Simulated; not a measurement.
# Al20Ru7 (Ru on 26 % of the Al sites, one arrangement): core-level shifts, part 2 of 3

What do XPS lines of Al20Ru7 (Ru on 26 % of the Al sites, one arrangement) look like, site by site?

DFT, PBEsol, plane-wave PAW, default files, scalar-relativistic.

So far: Starting point; Relaxation.

**3. Valence states**

First the ground state, then the DOS by atom and shell, which the cross sections turn into spectra.

File input.yaml:

```yaml
crystal:
  lattice:
    - [0.0, 5.9738190831, 5.9738190831]
    - [5.9738190831, 0.0, 5.9738190831]
    - [5.9738190831, 5.9738190831, 0.0]
  atoms:
    - { symbol: Ru, position: [0.0440383562, 0.0295478809, -0.0848450047] }
    - { symbol: Al, position: [0.0288172769, 0.0273794131, 0.2424921007] }
    - { symbol: Al, position: [0.0206573883, -0.0045158431, 0.6471893692] }
    - { symbol: Ru, position: [-0.0536080727, 0.356405115, -0.0032938422] }
    - { symbol: Al, position: [-0.0338727568, 0.359269423, 0.3084354833] }
    - { symbol: Al, position: [-0.0245125814, 0.3538839069, 0.6496065128] }
    - { symbol: Ru, position: [0.0290493, 0.648716366, 0.0170786985] }
    - { symbol: Al, position: [-0.0123742436, 0.6943390489, 0.3261274339] }
    - { symbol: Al, position: [0.0010971268, 0.6511619575, 0.7062408894] }
    - { symbol: Ru, position: [0.3954545455, -0.0285786401, 0.000719344] }
    - { symbol: Al, position: [0.3626014891, 0.0266874106, 0.3010588065] }
    - { symbol: Al, position: [0.3762884287, -0.0283614798, 0.6375794138] }
    - { symbol: Al, position: [0.29614577, 0.3271733976, 0.0031956014] }
    - { symbol: Ru, position: [0.2890995511, 0.3767293858, 0.3071306918] }
    - { symbol: Al, position: [0.2858933384, 0.2783909502, 0.7154129468] }
    - { symbol: Al, position: [0.3268108702, 0.6908785279, 0.004026349] }
    - { symbol: Al, position: [0.3256887656, 0.6722778508, 0.3491225914] }
    - { symbol: Al, position: [0.3268841112, 0.6484944574, 0.7006021912] }
    - { symbol: Al, position: [0.726384548, -0.0315766592, 0.0106935694] }
    - { symbol: Ru, position: [0.6812652539, 0.004966047, 0.3256146167] }
    - { symbol: Al, position: [0.6890163492, -0.019863259, 0.6503874603] }
    - { symbol: Al, position: [0.6451315248, 0.327401794, 0.0116722121] }
    - { symbol: Al, position: [0.6183186887, 0.3199974974, 0.3471341408] }
    - { symbol: Al, position: [0.6405622642, 0.3170942128, 0.6759184285] }
    - { symbol: Al, position: [0.6844225227, 0.6627780595, 0.0341418102] }
    - { symbol: Al, position: [0.6520584625, 0.6850096974, 0.3992162392] }
    - { symbol: Ru, position: [0.6786817227, 0.6543134819, 0.7173419458] }
kpoints:
  mp_grid: { grid: [4, 4, 4] }
scf:
  occupations: { method: fermi_dirac, width: 0.08 }
  n_extra_bands: 27
hamiltonian:
  xc: pbesol
  pseudopotentials: { kind: paw }
output:
  forces: true
  stress: true
  dos:
    projected:
      site_lists:
        Ru: [0, 3, 6, 9, 13, 19, 26]
        Al: [1, 2, 4, 5, 7, 8, 10, 11, 12, 14, 15, 16, 17, 18, 20, 21, 22, 23, 24, 25]
    de: 0.05
    e_range: [-30, 12]
    method: { smearing: { sigma: 0.1, scheme: gaussian } }
  eigenstates:
    kpoints:
      - [0.0, 0.0, 0.0]
      - [0.25, 0.0, 0.25]
      - [0.5, 0.0, 0.5]
      - [-0.25, 0.0, -0.25]
      - [-0.3125, 0.375, -0.3125]
      - [-0.125, -0.25, -0.125]
      # [... 14 more points ...]
      - [-0.5, 0.375, -0.125]
      - [-0.5, 0.1875, -0.3125]
    e_range: [-9.0, 3.0]
    unfold: { supercell_matrix: [[3, 0, 0], [0, 3, 0], [0, 0, 3]] }
```

Run with:

```bash
$ dft run input.yaml --threads 4 --pin off --max-ram 14336MiB --backend cpu --events-out ev --progress --plain --runs-dir out
```

Numbers of over 12 decimals in the logs are rounded to 6 here.

What it wrote:

```text
[...]
Crystal: 27 atoms, lattice volume = 426.370 Å³
Basis set: ecut = 420 eV, 8363 PW (Γ), exchange–correlation on 120×120×120 points (8 copies of the dense FFT grid, shifted against one another)
Bands: 113, of which v1, the nominal top of the filled ones, is band 86 counted from 1 (85 counted from 0)
Symmetry: 1 space group operations
[...]
k-points: 36 of 64 (time reversal used)
[...]
SCF iter   1: F=—  HF=-51214.636302 eV  |F-HF|=—  |Δ(HF+E_count)|=         —  Δρ=7.28e-3  dr2=3.47e-1  ethr=1.77e-3  ⟨swp⟩=6.3  Hψ=15981  notcnv=0  defer=81
[...]
SCF iter   7: F=-51214.595544 eV  HF=-51214.595544 eV  |F-HF|=2.83e-8  |Δ(HF+E_count)|=   1.13e-7  Δρ=1.92e-6  dr2=3.40e-8  ethr=5.81e-11  ⟨swp⟩=11.3  Hψ=17526  notcnv=0
SCF 1 converged in 7 iterations: F = -51214.595544 eV  dr2 = 3.40e-8
[...]
NSCF: frozen V_eff on 22 k-points
SCF converged after 7 iterations
Free energy (F): -51214.595544 eV
[...]
Internal energy: -51214.344666 eV  (E = F + TS)
E sigma→0 (E₀):  -51214.470105 eV
Entropy (-TS):   -0.250877 eV (-9.292 meV/atom)
Fermi energy:    10.957325 eV
[...]
--- Forces (eV/Å), atoms counted from 1 ---
  atom   1  Ru    -0.02408433     0.00486893    -0.03004547
  atom   2  Al    -0.00247204    -0.00807034     0.01600635
  atom   3  Al    -0.00557921     0.00426411     0.00163975
  atom   4  Ru     0.02656975     0.02591200    -0.01062953
  atom   5  Al    -0.00360738    -0.00475486     0.00664766
  atom   6  Al     0.00328368    -0.01804151     0.00653160
  atom   7  Ru     0.02688223     0.00709559    -0.01265892
  atom   8  Al    -0.00782899     0.00061765    -0.00487367
  atom   9  Al    -0.01288092    -0.00556415     0.00426239
  atom  10  Ru    -0.00252568    -0.01131775     0.00620982
  atom  11  Al    -0.00343887     0.00370183     0.00174368
  atom  12  Al     0.01936693    -0.03264280     0.01422642
  atom  13  Al     0.01149676    -0.01119655    -0.01421104
  atom  14  Ru    -0.01418533    -0.00334988     0.00091160
  atom  15  Al     0.00799498     0.01741890    -0.01017466
  atom  16  Al     0.01203114     0.00783647     0.00835792
  atom  17  Al     0.00159438    -0.00617501    -0.00392162
  atom  18  Al    -0.01978345     0.00339097     0.03058449
  atom  19  Al    -0.00124781    -0.00698365    -0.01192546
  atom  20  Ru    -0.01065790     0.00106809     0.01496474
  atom  21  Al    -0.01590722     0.00620851    -0.01697718
  atom  22  Al     0.01542507     0.00214265    -0.01033127
  atom  23  Al     0.00230089     0.00244871     0.00438901
  atom  24  Al    -0.00276507    -0.00023201    -0.01036650
  atom  25  Al     0.00290055    -0.01704736     0.00949524
  atom  26  Al    -0.00855860     0.00245658     0.00625408
  atom  27  Ru     0.00569108     0.03592977     0.00388300
  max |Σ_I F_I| component: 1.51e-5 eV/Å
--- Stress (GPa, compression-positive) ---
       -7.605172      -1.527009       3.200116
       -1.527009     -10.961102      -1.389464
        3.200116      -1.389464      -7.190469
  P = ⅓ Tr σ = -8.5856 GPa (-85.856 kbar)
--- Band table (eV; the first three rows and the last of 36) ---
  k-point 0: bands = [... 82 lower, 10.4195, 10.5125, 10.7516, 11.1580, 11.2404, 11.4133, 11.6684, 11.6891, ... 23 higher]
  k-point 1: bands = [... 82 lower, 10.4411, 10.6206, 10.7886, 11.0157, 11.1640, 11.2751, 11.4140, 11.6614, ... 23 higher]
  k-point 2: bands = [... 82 lower, 10.4063, 10.5778, 10.6590, 10.7577, 11.0154, 11.2209, 11.2607, 11.3111, ... 23 higher]
  k-point 35: bands = [... 82 lower, 10.4394, 10.4746, 10.7216, 10.8428, 11.0548, 11.1803, 11.3400, 11.4183, ... 23 higher]
```

Run time: 1.9 min. Hardware: 4 threads of Arm Neoverse V1, shared host; peak memory 2.2 GiB.

This step gave:

* pressure: -8.586 GPa
* zero of energy: Fermi level
* share of occupied states in no projected shell: 0.01 of the occupied states in the window
* DOS at the Fermi level: 11.84 states/eV/cell

A(k,E), total over k along the path and E. Zero: Fermi level.

Ten even steps from '_' (0.00 eV⁻¹) to '@' (1.32 eV⁻¹), each cell a mean:
```
..______..__....==::::________..______....____..::--==::....
________....----==::::..____..__..____......______==--::----
__..__..........----::..____..__..__..........__--==..::::..
..____......::::----::________..____......__....--..::::..::
______..__..::::::==........______......::....::::::::..::::
__________..::......__......____________......::::::::....::
..........::::::::::::..::::............::::::::::::::::::::
::::::::::::::::----==::::::..::......::..::::==----::::::::
....::::::::----------::::::........::::::..----++++======--
....::..::--******++==--::::::..::::::--::::--==++++****++**
........::--++**++====--..........::::::==--::::----==**++++
..........::++--====::..__........__....--==++==--::::--==++
__________::::::::::..________________....**++**::::....::::
__________==________::____________________----....__......__
__________--________==..__________________----..____________
______________________..________________..::..______________
________--____________**________________##__________________
________++____________..____________________________________
______________________..______________--____________________
______::..______________--____________##____________________
______==________________##__________________________________
______++____________________________@@______________________
```
Columns: k along the path (Å⁻¹) from 0 to 7.08 (not evenly spaced); rows upwards: E (eV) from -8.7 to 2.7.

Peaks of A(k,E) at the labelled points: for each region the eleven nearest the zero at most, each over 6 % of that point's highest, less those above the energy where the solved bands run out; weight and spread sum the levels within three half widths or 0.3 eV, so near peaks share levels. Peaks of the spectral function, the first 40 of 66 rows:

```csv
point,weight on,E (eV),A (1/eV),weight near the peak,rms spread of levels (eV)
Γ,total,-0.98,0.46,0.18,0.138
Γ,total,-0.86,0.226,0.191,0.166
Γ,total,-0.8,0.209,0.178,0.174
Γ,total,-0.66,0.278,0.086,0.13
Γ,total,-0.46,0.111,0.069,0.179
Γ,total,-0.2,0.111,0.025,0.118
Γ,total,0.22,0.174,0.063,0.106
Γ,total,0.28,0.195,0.063,0.106
Γ,total,0.46,0.176,0.102,0.21
Γ,total,0.72,0.258,0.104,0.212
Γ,total,1,0.304,0.113,0.186
X,total,-1.02,0.54,0.176,0.149
X,total,-0.82,0.411,0.205,0.154
X,total,-0.66,0.548,0.162,0.123
X,total,-0.46,0.286,0.188,0.177
X,total,-0.28,0.525,0.146,0.141
X,total,-0.06,0.368,0.203,0.177
X,total,0.12,0.571,0.159,0.108
X,total,0.24,0.302,0.169,0.178
X,total,0.52,0.434,0.195,0.154
X,total,0.68,0.756,0.202,0.139
X,total,0.96,0.315,0.228,0.187
U,total,-1,0.414,0.192,0.138
U,total,-0.88,0.324,0.277,0.186
U,total,-0.7,0.615,0.197,0.132
U,total,-0.1,0.427,0.117,0.103
U,total,0.08,0.306,0.166,0.174
U,total,0.26,0.386,0.116,0.126
U,total,0.42,0.32,0.168,0.132
U,total,0.56,0.625,0.245,0.194
U,total,0.74,0.37,0.227,0.184
U,total,0.84,0.396,0.283,0.221
U,total,1.02,0.528,0.276,0.186
K,total,-1.24,0.513,0.261,0.151
K,total,-1.08,0.392,0.219,0.175
K,total,-1.02,0.391,0.229,0.184
K,total,-0.76,0.61,0.218,0.141
K,total,-0.58,0.442,0.233,0.176
K,total,-0.34,0.414,0.123,0.128
K,total,0.18,0.978,0.323,0.13
```

The DOS has structure finer than the step of the table below, so its rows give means over 0.5 eV, whole bins alone (the curve runs from -12.1 to 3.42 eV). Peaks (eV: height): total -8.68: 5.19, -7.97: 7.20, -6.78: 9.35, -2.08: 27.3; Ru 4d -2.08: 18.4; Al 3p -3.58: 7.13, -2.27: 7.35, 1.52: 5.35, 2.12: 5.89; Al 3s -7.17: 3.11, -5.17: 3.07, -4.88: 3.04, 2.12: 3.09; Ru 5s -9.68: 0.717, -9.07: 0.721, -8.78: 0.694, -7.97: 0.745.

* holds the states left over by the projection beside any projected weight of its own. Table of DOS by E, zero at the Fermi level; means over each step; values in states/eV/cell:

```csv
E (eV),total,Ru 4d,Al 3p,Al 3s,Ru 5s,Ru 5p*
-11.0,0,0,0,0,0,0
-10.5,0.120,2.0e-4,0.0102,0.0724,0.0369,1.5e-4
-10.0,1.55,0.00396,0.323,0.846,0.375,0.00357
-9.5,2.52,0.0129,0.861,1.21,0.420,0.00954
-9.0,3.60,0.0380,1.54,1.48,0.522,0.0193
-8.5,3.48,0.0599,1.65,1.35,0.388,0.0233
-8.0,6.23,0.187,3.13,2.31,0.546,0.0532
-7.5,4.34,0.214,2.23,1.60,0.259,0.0421
-7.0,7.44,0.607,3.85,2.53,0.381,0.0718
-6.5,6.61,0.793,3.36,2.08,0.317,0.0598
-6.0,7.88,1.41,3.76,2.36,0.289,0.0683
-5.5,8.70,1.87,3.86,2.51,0.376,0.0794
-5.0,9.91,2.77,3.89,2.82,0.333,0.0967
-4.5,10.5,3.47,4.22,2.36,0.373,0.104
-4.0,13.0,5.31,5.46,1.72,0.404,0.126
-3.5,16.9,8.18,6.86,1.33,0.380,0.177
-3.0,19.5,11.9,5.98,1.06,0.291,0.217
-2.5,23.8,15.7,6.49,1.03,0.274,0.295
-2.0,25.8,17.4,6.74,1.08,0.269,0.370
-1.5,20.8,13.7,5.49,1.04,0.219,0.355
-1.0,19.6,12.7,5.03,1.23,0.207,0.380
-0.5,13.8,7.81,4.26,1.18,0.217,0.340
0.0,12.0,5.46,4.41,1.43,0.292,0.367
0.5,11.7,4.60,4.64,1.67,0.326,0.429
1.0,10.6,3.78,4.34,1.79,0.270,0.443
1.5,11.3,3.36,4.92,2.16,0.288,0.562
2.0,10.9,2.45,4.91,2.43,0.384,0.700
2.5,11.1,2.16,4.90,2.66,0.524,0.838
3.0,11.5,1.91,5.22,2.63,0.706,1.04
```

This run's widths, added to any smearing of the DOS itself: Gaussian 0.6 eV, Lorentzian 0.05 eV plus 0.05 an eV of depth. Intensity against binding energy, zero at the Fermi level; values in % of the maximum within 13 eV:

```csv
binding energy (eV),21.2 eV,100 eV,600 eV,1486.7 eV,8047.8 eV
-1,0.986,1.27,1.01,1.02,1.10
0,20.3,28.3,20.9,21.0,23.2
1,76.0,78.7,76.3,76.5,77.8
2,98.9,98.5,98.9,98.9,98.9
3,70.7,80.9,71.3,71.4,73.3
4,34.3,60.7,36.2,36.6,43.3
5,17.8,48.7,20.5,21.3,31.1
6,9.47,39.7,12.0,12.7,21.6
7,4.71,34.9,7.22,7.89,17.1
8,2.10,27.0,4.28,4.93,13.9
9,1.01,17.7,2.60,3.18,10.8
10,0.486,8.50,1.36,1.75,6.47
11,0.214,1.72,0.370,0.435,1.24
12,-,0.762,0.204,0.226,0.506
```

Maxima picked by a test of local sharpness, so broad peaks and shoulders can be missing; peaks within 0.45 eV of a curve's cut are left out. Valence peaks, by row:

```csv
photon energy (eV),binding energy (eV),height (% of the maximum within 13 eV),main shell,its share (%)
21.2,2.1,100,Ru 4d,98.98
100,2.15,100,Ru 4d,56
600,2.15,100,Ru 4d,96.66
1487,2.1,100,Ru 4d,96.74
8048,2.15,100,Ru 4d,90.88
```

Shapes are the site's partial DOS without matrix elements, which overweights lines from ligand s bands. The intensity by emission energy less the core level's binding energy, zero at the Fermi level; read off at these points; values in % of the unpolarised maximum:

```csv
emission energy less the core level's binding energy (eV),Ru L-beta2,Al K-beta,"Al K-beta, E along x","Al K-beta, E along y","Al K-beta, E along z","Al L2,3"
-12.00,2.27,1.85,1.85,1.83,1.87,1.70
-11.50,2.56,2.39,2.39,2.36,2.41,2.47
-11.00,2.92,3.31,3.30,3.27,3.34,4.19
-10.50,3.36,5.24,5.23,5.18,5.30,10.5
-10.00,3.93,9.55,9.54,9.46,9.66,29.0
-9.50,4.66,15.7,15.7,15.6,15.9,41.2
-9.00,5.62,23.0,23.0,22.8,23.3,51.0
-8.50,6.90,29.5,29.5,29.2,29.9,54.0
-8.00,8.60,38.4,38.4,37.9,38.9,73.5
-7.50,10.9,42.1,42.0,41.3,42.9,65.8
-7.00,13.8,50.6,50.7,49.2,52.0,83.9
-6.50,17.6,53.1,53.2,51.8,54.3,78.3
-6.00,22.5,56.3,56.3,55.1,57.5,86.0
-5.50,28.6,59.9,60.8,57.9,61.1,93.2
-5.00,36.2,62.8,63.4,61.9,63.2,99.9
-4.50,45.8,69.4,69.2,68.7,70.3,87.1
-4.00,57.8,82.9,82.2,82.3,84.1,66.1
-3.50,71.8,95.1,94.5,93.5,97.3,52.1
-3.00,85.8,93.4,91.8,95.7,92.7,42.2
-2.50,96.5,97.2,96.5,103,91.6,40.6
-2.28,99.1,99.9,101,106,92.7,42.9
-2.17,99.8,99.8,101,105,92.4,43.0
-2.08,100.0,98.8,101,104,91.6,42.5
-2.00,99.9,97.3,99.4,102,90.4,41.7
-1.50,94.8,85.6,86.2,88.3,82.3,40.3
-1.00,82.8,76.9,77.9,73.6,78.9,47.7
-0.50,65.6,64.2,65.9,57.4,68.6,44.9
0.00,47.0,36.6,36.0,31.6,38.7,26.7
0.50,31.7,10.5,10.4,9.60,10.9,1.03
1.00,21.7,5.53,5.54,5.22,5.65,0.748
```

Sums over each group's atoms; left-over states aren't shared out by site. Site centres, by row:

```csv
group,element,shell,occupied states,centre of occupied part (eV),centre up to the window's top (eV)
Ru,Ru,5s,3.509,-5.708,-3.37
Ru,Ru,4d,53.46,-2.418,-1.774
Al,Al,3s,16.93,-5.405,-3.104
Al,Al,3p,40.54,-3.963,-2.258
```

The spectra weight each projected shell by its atomic cross section (Dirac–Hartree–Slater) and angular factor, for unpolarised light with the analyser at 45° from the beam. Broadening, on top of any smearing of the DOS itself: a Gaussian of 0.6 eV and a Lorentzian of 0.05 eV plus 0.05 times the binding energy (full widths), Fermi edge at 77 K. Curves are cut 10 eV under the photon energy, above any shell that the free atom's threshold puts out of reach, or at the lower edge of the window: 11.2 eV at 21.2 eV, 12.1 eV at 100 eV, 12.1 eV at 600 eV, 12.1 eV at 1486.7 eV and 12.1 eV at 8047.8 eV. A star in tables and legends marks shells that hold the states left over by the projection (1.0 % of the filled ones), a stand-in for orbitals that the files don't project on. Dipole terms alone, which is rough above 3 keV; no background, satellites or final-state effects.

How the area divides among the shells (%):

```csv
shell,21.2 eV,100 eV,600 eV,1486.7 eV,8047.8 eV
Al 3s,0.9,21.5,5.1,6.8,18.4
Al 3p,1.4,41.9,3.5,2.2,1.3
Ru 5s,0.0,1.3,0.5,1.0,7.9
Ru 4d,97.6,35.2,90.9,89.8,71.7
```

Cross sections used, in Mb an electron:

```csv
shell,21.2 eV,100 eV,600 eV,1486.7 eV,8047.8 eV
Al 3s,0.15,0.053,0.0025,3.5e-4,4.3e-6
Al 3p,0.070,0.040,6.3e-4,4.0e-5,1.0e-7
Ru 5s,0.017,0.015,0.0012,2.4e-4,8.8e-6
Ru 4d,3.8,0.021,0.012,0.0013,4.3e-6
```

The largest force component on a free atom is 0.036 eV/Å, a little over the usual target of 0.03 eV/Å. At the Fermi level the DOS is 11.84 states/eV a cell, and on the broadened curves Ru 4d holds 46 % of the total there.

(Continued in part 3 of 3.)

[Logs are printed without paths, hosts, clocks, repeated set-up lines and the standing remarks that a program may print on its own settings, such as how far it seeks lower states.]

[Hosts, paths, dates, database ids (printed as entryN), source tags and the programs' standing remarks are cut or masked in the printed files.]

[Maps of the electrostatic potential energy from the program leave out the sawtooth potential of an applied field or a dipole correction, so their vacuum need not be flat; work functions include it.]
